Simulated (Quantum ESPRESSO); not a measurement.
# hBN, 2 layers, AA' stacking: a series in the share of short-range exact exchange, part 2 of 3

Aim: how the results for hBN, 2 layers, AA' stacking change with the share of short-range exact exchange.

Quantum ESPRESSO 7.5; plane-wave DFT, PBE, SG15 norm-conserving pseudopotentials.

So far. Step 2 (Variable-cell relaxation of the reference):  The last row is no step: it is a fresh SCF in the final cell with a new plane-wave basis, +0 meV from the row before.

### Step 3. Self-consistent run, 0

The self-consistent run of this member.

Level of this step: plane-wave DFT, PBE, SG15 norm-conserving pseudopotentials (Quantum ESPRESSO 7.5).

Contents of m0.scf.in:

```
&control
  prefix = 'm0.scf'
  outdir = './out'
  pseudo_dir = './pseudo'
  calculation = 'scf'
  tprnfor = .true.
/
&system
  ibrav = 0
  nat = 4
  ntyp = 2
  ecutwfc = 60
  ecutrho = 240
  occupations = 'fixed'
  nbnd = 11
/
&electrons
  conv_thr = 1e-08
  mixing_beta = 0.6
  electron_maxstep = 120
/
ATOMIC_SPECIES
  N   14.0070  N_ONCV_PBE-1.2.upf
  B   10.8100  B_ONCV_PBE-1.2.upf
CELL_PARAMETERS angstrom
  2.50669812600000 0.00000000000000 0.00000000000000
  -1.25334906300000 2.17086425700000 0.00000000000000
  0.00000000000000 0.00000000000000 18.20000000000000
ATOMIC_POSITIONS crystal
  N   0.666666666700 0.333333333300 0.407353897700
  B   0.333333333300 0.666666666700 0.407442372200
  N   0.333333333300 0.666666666700 0.592646102300
  B   0.666666666700 0.333333333300 0.592557627800
K_POINTS automatic
  9 9 1 0 0 0
```

Run with:

```console
> OMP_NUM_THREADS=1 mpirun -n 4 pw.x -nk 4 -in m0.scf.in > m0.scf.out
```

The log of the run:

```text
[banner, memory and clock lines left out]
Program PWSCF v.7.5 starts
[citation notice left out]

[...]
Message from routine setup:
[...]
bravais-lattice index     =            0
     lattice parameter (alat)  =       4.7370  a.u.
     unit-cell volume          =     668.3481 (a.u.)^3
     number of atoms/cell      =            4
     number of atomic types    =            2
     number of electrons       =        16.00
     number of Kohn-Sham states=           11
     kinetic-energy cutoff     =      60.0000  Ry
     charge density cutoff     =     240.0000  Ry
     scf convergence threshold =      1.0E-08
     mixing beta               =       0.6000
     number of iterations used =            8  plain     mixing
     Exchange-correlation= PBE
                           (   1   4   3   4   0   0   0)

[...]
PseudoPot. # 1 for N  read from file:
     ./pseudo/N_ONCV_PBE-1.2.upf
     Pseudo is Norm-conserving, Zval =  5.0
     Generated using ONCVPSP code by D. R. Hamann
     Using radial grid of  602 points,  4 beta functions with:
                l(1) =   0
                l(2) =   0
                l(3) =   1
                l(4) =   1

     PseudoPot. # 2 for B  read from file:
     ./pseudo/B_ONCV_PBE-1.2.upf
     Pseudo is Norm-conserving, Zval =  3.0
     Generated using ONCVPSP code by D. R. Hamann
     Using radial grid of  602 points,  4 beta functions with:
                l(1) =   0
                l(2) =   0
                l(3) =   1
                l(4) =   1

     atomic species   valence    mass     pseudopotential
     N                 5.00    14.00700     N ( 1.00)
     B                 3.00    10.81000     B ( 1.00)

     12 Sym. Ops., with inversion, found

[...]
number of k points=    12
[...]
Dense  grid:    41947 G-vectors     FFT dimensions: (  24,  24, 180)

     Initial potential from superposition of free atoms

     starting charge      15.9606, renormalised to      16.0000

     negative rho (up, down):  9.652E-05 0.000E+00
     Starting wfcs are random

     per-process dynamical memory:    29.0 Mb

     Self-consistent Calculation

     iteration #  1     ecut=    60.00 Ry     beta= 0.60
     Davidson diagonalization with overlap
     ethr =  1.00E-02,  avg # of iterations = 11.3

     negative rho (up, down):  1.689E-08 0.000E+00

     total energy              =     -51.39300917 Ry
     estimated scf accuracy    <       0.57704717 Ry

     iteration #  2     ecut=    60.00 Ry     beta= 0.60
[...]
total energy              =     -51.50623697 Ry
     estimated scf accuracy    <       0.03738488 Ry

     iteration #  3     ecut=    60.00 Ry     beta= 0.60
[...]
total energy              =     -51.51216676 Ry
     estimated scf accuracy    <       0.00273896 Ry

     iteration #  4     ecut=    60.00 Ry     beta= 0.60
[...]
total energy              =     -51.51269077 Ry
     estimated scf accuracy    <       0.00049855 Ry

     iteration #  5     ecut=    60.00 Ry     beta= 0.60
[...]
total energy              =     -51.51275825 Ry
     estimated scf accuracy    <       0.00008059 Ry

     iteration #  6     ecut=    60.00 Ry     beta= 0.60
[...]
total energy              =     -51.51277473 Ry
     estimated scf accuracy    <       0.00003951 Ry

     iteration #  7     ecut=    60.00 Ry     beta= 0.60
[...]
total energy              =     -51.51277943 Ry
     estimated scf accuracy    <       0.00000092 Ry

     iteration #  8     ecut=    60.00 Ry     beta= 0.60
[...]
total energy              =     -51.51278037 Ry
     estimated scf accuracy    <       0.00000053 Ry

     iteration #  9     ecut=    60.00 Ry     beta= 0.60
[...]
total energy              =     -51.51278033 Ry
     estimated scf accuracy    <       0.00000011 Ry

     iteration # 10     ecut=    60.00 Ry     beta= 0.60
[...]
End of self-consistent calculation

          k = 0.0000 0.0000 0.0000 (  5203 PWs)   bands (ev):

   -19.6796 -19.5479  -7.6979  -6.7256  -3.3687  -3.3687  -3.3543  -3.3543
     2.8245   3.3554   4.1408

          k = 0.0000 0.1283 0.0000 (  5196 PWs)   bands (ev):

   -19.4425 -19.3145  -7.3743  -6.4174  -4.3204  -4.3072  -3.8134  -3.7949
     3.2309   3.7344   4.5379

[...]
highest occupied, lowest unoccupied level (ev):    -2.0162    2.6028

!    total energy              =     -51.51278037 Ry
     estimated scf accuracy    <          5.8E-09 Ry

     The total energy is the sum of the following terms:
     one-electron contribution =    -441.25195810 Ry
     hartree contribution      =     224.85708794 Ry
     xc contribution           =     -14.75267316 Ry
     ewald contribution        =     179.63476295 Ry

     convergence has been achieved in  10 iterations

     Forces acting on atoms (cartesian axes, Ry/au):

     atom    1 type  1   force =     0.00000000    0.00000000   -0.00045091
     atom    2 type  2   force =     0.00000000    0.00000000   -0.00189122
     atom    3 type  1   force =     0.00000000    0.00000000    0.00045091
     atom    4 type  2   force =     0.00000000    0.00000000    0.00189122

     Total force =     0.002750     Total SCF correction =     0.000017

[...]
```

Run time: 4.6 s. Hardware: 4 MPI ranks of Arm Neoverse V1, shared host; peak memory 0.27 GiB; 18 s of CPU time.

This step gave:

| Item | Value |
| --- | --- |
| free energy | -700.8671 eV |
| valence top, on the run's zero | -2.016 eV |
| conduction bottom, on the run's zero | 2.603 eV |
| gap by band count | 4.619 eV |

### Step 4. Potential by pp.x, 0

plot_num = 11 writes the bare and Hartree potential, from which vacuum levels or, in a crystal, the mean potential are read.

Contents of m0.pot.in:

```
&inputpp
  prefix = 'm0.scf'
  outdir = './out'
  filplot = 'm0.pot.dat'
  plot_num = 11
/
```

Run with:

```console
> OMP_NUM_THREADS=1 mpirun -n 4 pp.x -in m0.pot.in > m0.pot.out
```

The log of the run:

```text
[banner, memory and clock lines left out]
Program POST-PROC v.7.5 starts

          URL

     ./out/m0.scf.save/

     IMPORTANT: XC functional enforced from input :
     Exchange-correlation= PBE
                           (   1   4   3   4   0   0   0)
     Any further DFT definition will be discarded
     Please, verify this is what you really want

     Calling punch_plot, plot_num =  11
     Writing data to file  m0.pot.dat
     Message from routine chdens:
     namelist plot not found or invalid, exiting
```

Run time: 0.65 s. Hardware: 4 MPI ranks; peak memory 0.09 GiB.

Read from the output:

```
potential in the middle of the vacuum, over the valence top : 5.872 eV
```

Electrostatic potential energy of an electron; zero at the highest filled level of the SCF mesh. Potential energy, planar mean against z:

```
z (Å)  potential energy, planar mean (eV)
  0.0                                5.87
  0.5                                5.87
  1.0                                5.87
  1.5                                5.87
  2.0                                5.87
  2.5                                5.87
  3.0                                5.87
  3.5                                5.87
  4.0                                5.87
  4.5                                5.87
  5.0                                5.85
  5.5                                5.77
  6.0                                5.33
  6.5                                2.90
  7.0                               -9.33
  7.5                               -22.4
  8.0                               -3.07
  8.5                                4.16
  9.0                                5.38
  9.5                                4.95
 10.0                                1.27
 10.5                               -15.2
 11.0                               -18.2
 11.5                              0.0376
 12.0                                4.80
 12.5                                5.68
 13.0                                5.84
 13.5                                5.87
 14.0                                5.87
 14.5                                5.87
 15.0                                5.87
 15.5                                5.87
 16.0                                5.87
 16.5                                5.87
 17.0                                5.87
 17.5                                5.87
 18.0                                5.87
```

### Step 5. SCF with pw.x, 0.125

Level of this step: plane-wave DFT, screened hybrid with 0.125 exact exchange, SG15 norm-conserving pseudopotentials (Quantum ESPRESSO 7.5). input_dft overrides the functional of the files.

m1.scf.in is the input of step 3 with these lines changed:

```diff
@@ -1,3 +1,3 @@
 &control
-  prefix = 'm0.scf'
+  prefix = 'm1.scf'
   outdir = './out'
@@ -15,2 +15,8 @@
   nbnd = 11
+  input_dft = 'hse'
+  exx_fraction = 0.125
+  nqx1 = 3
+  nqx2 = 3
+  nqx3 = 1
+  ecutfock = 60
 /
```

Run with:

```console
> OMP_NUM_THREADS=1 mpirun -n 4 pw.x -nk 4 -in m1.scf.in > m1.scf.out
```

The log of the run:

```text
[banner, memory and clock lines left out]
Program PWSCF v.7.5 starts
[...]
Message from routine setup:
[...]
number of electrons       =        16.00
     number of Kohn-Sham states=           11
     kinetic-energy cutoff     =      60.0000  Ry
     charge density cutoff     =     240.0000  Ry
[...]
number of k points=    12
[...]
Dense  grid:    41947 G-vectors     FFT dimensions: (  24,  24, 180)
[...]
negative rho (up, down):  9.652E-05 0.000E+00
     Starting wfcs are random
[...]
negative rho (up, down):  1.689E-08 0.000E+00
[...]
estimated scf accuracy    <       0.57704717 Ry
[...]
estimated scf accuracy    <       0.03738488 Ry
[...]
estimated scf accuracy    <       0.00273896 Ry
[...]
estimated scf accuracy    <       0.00049855 Ry
[...]
estimated scf accuracy    <       0.00008059 Ry
[...]
estimated scf accuracy    <       0.00003951 Ry
[...]
estimated scf accuracy    <       0.00000092 Ry
[...]
estimated scf accuracy    <       0.00000053 Ry
[...]
estimated scf accuracy    <       0.00000011 Ry
[...]
highest occupied, lowest unoccupied level (ev):    -2.0162    2.6028
!    total energy              =     -51.51278037 Ry
     estimated scf accuracy    <          5.8E-09 Ry
     convergence has been achieved in  10 iterations
[...]
estimated scf accuracy    <       0.00020309 Ry
[...]
estimated scf accuracy    <       0.00002028 Ry
[...]
estimated scf accuracy    <       0.00000222 Ry
[...]
estimated scf accuracy    <       0.00000015 Ry
[...]
estimated scf accuracy    <       0.00000002 Ry
[...]
highest occupied, lowest unoccupied level (ev):    -2.4089    2.8671
!    total energy              =     -51.50790482 Ry
     estimated scf accuracy    <          2.2E-09 Ry
     convergence has been achieved in   6 iterations
[...]
estimated scf accuracy    <       0.00000176 Ry
[...]
estimated scf accuracy    <       0.00000021 Ry
[...]
estimated scf accuracy    <       0.00000002 Ry
[...]
highest occupied, lowest unoccupied level (ev):    -2.4139    2.8743
!    total energy              =     -51.50795707 Ry
     estimated scf accuracy    <          4.5E-09 Ry
     convergence has been achieved in   4 iterations
[...]
highest occupied, lowest unoccupied level (ev):    -2.4143    2.8748
!    total energy              =     -51.50795736 Ry
     estimated scf accuracy    <          5.9E-09 Ry
     convergence has been achieved in   1 iterations
[...]
!!   total energy              =     -51.50795736 Ry
[...]
Total force =     0.002560     Total SCF correction =     0.000130
[...]
```

It took 16 s on 4 MPI ranks; peak memory 1.3 GiB.

Read from the output:

```
free energy                          : -700.8015 eV
valence top, on the run's zero       : -2.414 eV
conduction bottom, on the run's zero : 2.875 eV
gap by band count                    : 5.289 eV
```

### Step 6. Self-consistent run, 0.25

Level of this step: plane-wave DFT, HSE06, SG15 norm-conserving pseudopotentials (Quantum ESPRESSO 7.5). input_dft overrides the functional of the files.

m2.scf.in is the input of step 5 with these lines changed:

```diff
@@ -1,3 +1,3 @@
 &control
-  prefix = 'm1.scf'
+  prefix = 'm2.scf'
   outdir = './out'
@@ -16,3 +16,3 @@
   input_dft = 'hse'
-  exx_fraction = 0.125
+  exx_fraction = 0.25
   nqx1 = 3
```

Run with:

```console
> OMP_NUM_THREADS=1 mpirun -n 4 pw.x -nk 4 -in m2.scf.in > m2.scf.out
```

The log of the run:

```text
[banner, memory and clock lines left out]
Program PWSCF v.7.5 starts
[...]
Message from routine setup:
[...]
number of electrons       =        16.00
     number of Kohn-Sham states=           11
     kinetic-energy cutoff     =      60.0000  Ry
     charge density cutoff     =     240.0000  Ry
[...]
number of k points=    12
[...]
Dense  grid:    41947 G-vectors     FFT dimensions: (  24,  24, 180)
[...]
negative rho (up, down):  9.652E-05 0.000E+00
     Starting wfcs are random
[...]
negative rho (up, down):  1.689E-08 0.000E+00
[...]
estimated scf accuracy    <       0.57704717 Ry
[...]
estimated scf accuracy    <       0.03738488 Ry
[...]
estimated scf accuracy    <       0.00273896 Ry
[...]
estimated scf accuracy    <       0.00049855 Ry
[...]
estimated scf accuracy    <       0.00008059 Ry
[...]
estimated scf accuracy    <       0.00003951 Ry
[...]
estimated scf accuracy    <       0.00000092 Ry
[...]
estimated scf accuracy    <       0.00000053 Ry
[...]
estimated scf accuracy    <       0.00000011 Ry
[...]
highest occupied, lowest unoccupied level (ev):    -2.0162    2.6028
!    total energy              =     -51.51278037 Ry
     estimated scf accuracy    <          5.8E-09 Ry
     convergence has been achieved in  10 iterations
[...]
estimated scf accuracy    <       0.00069229 Ry
[...]
estimated scf accuracy    <       0.00006118 Ry
[...]
estimated scf accuracy    <       0.00000563 Ry
[...]
estimated scf accuracy    <       0.00000040 Ry
[...]
estimated scf accuracy    <       0.00000006 Ry
[...]
highest occupied, lowest unoccupied level (ev):    -2.8070    3.0338
!    total energy              =     -51.50467361 Ry
     estimated scf accuracy    <          2.3E-09 Ry
     convergence has been achieved in   6 iterations
[...]
estimated scf accuracy    <       0.00001755 Ry
[...]
estimated scf accuracy    <       0.00000185 Ry
[...]
estimated scf accuracy    <       0.00000016 Ry
[...]
estimated scf accuracy    <       0.00000003 Ry
[...]
highest occupied, lowest unoccupied level (ev):    -2.8251    3.0385
!    total energy              =     -51.50504769 Ry
     estimated scf accuracy    <          1.6E-09 Ry
     convergence has been achieved in   5 iterations
[...]
estimated scf accuracy    <       0.00000046 Ry
[...]
estimated scf accuracy    <       0.00000005 Ry
[...]
highest occupied, lowest unoccupied level (ev):    -2.8272    3.0390
!    total energy              =     -51.50505420 Ry
     estimated scf accuracy    <          4.4E-09 Ry
     convergence has been achieved in   3 iterations
[...]
estimated scf accuracy    <       0.00000002 Ry
[...]
highest occupied, lowest unoccupied level (ev):    -2.8272    3.0391
!    total energy              =     -51.50505438 Ry
     estimated scf accuracy    <          2.2E-09 Ry
     convergence has been achieved in   2 iterations
[...]
!!   total energy              =     -51.50505439 Ry
[...]
Total force =     0.002334     Total SCF correction =     0.000028
[...]
```

Elapsed: 19 s, on 4 MPI ranks; peak memory 1.3 GiB.

Numbers from this step:

```
free energy                          : -700.7620 eV
valence top, on the run's zero       : -2.827 eV
conduction bottom, on the run's zero : 3.039 eV
gap by band count                    : 5.866 eV
```

(Continued in part 3 of 3.)

[Logs are printed without paths, hosts, clocks, repeated set-up lines and the standing remarks that a program may print on its own settings, such as how far it seeks lower states.]

[Hosts, paths, dates, database ids (printed as entryN), source tags and the programs' standing remarks are cut or masked in the printed files.]

[Maps of the electrostatic potential energy from the unnamed code leave out the sawtooth potential of an applied field or a dipole correction, so their vacuum need not be flat; planar profiles and work functions include it.]
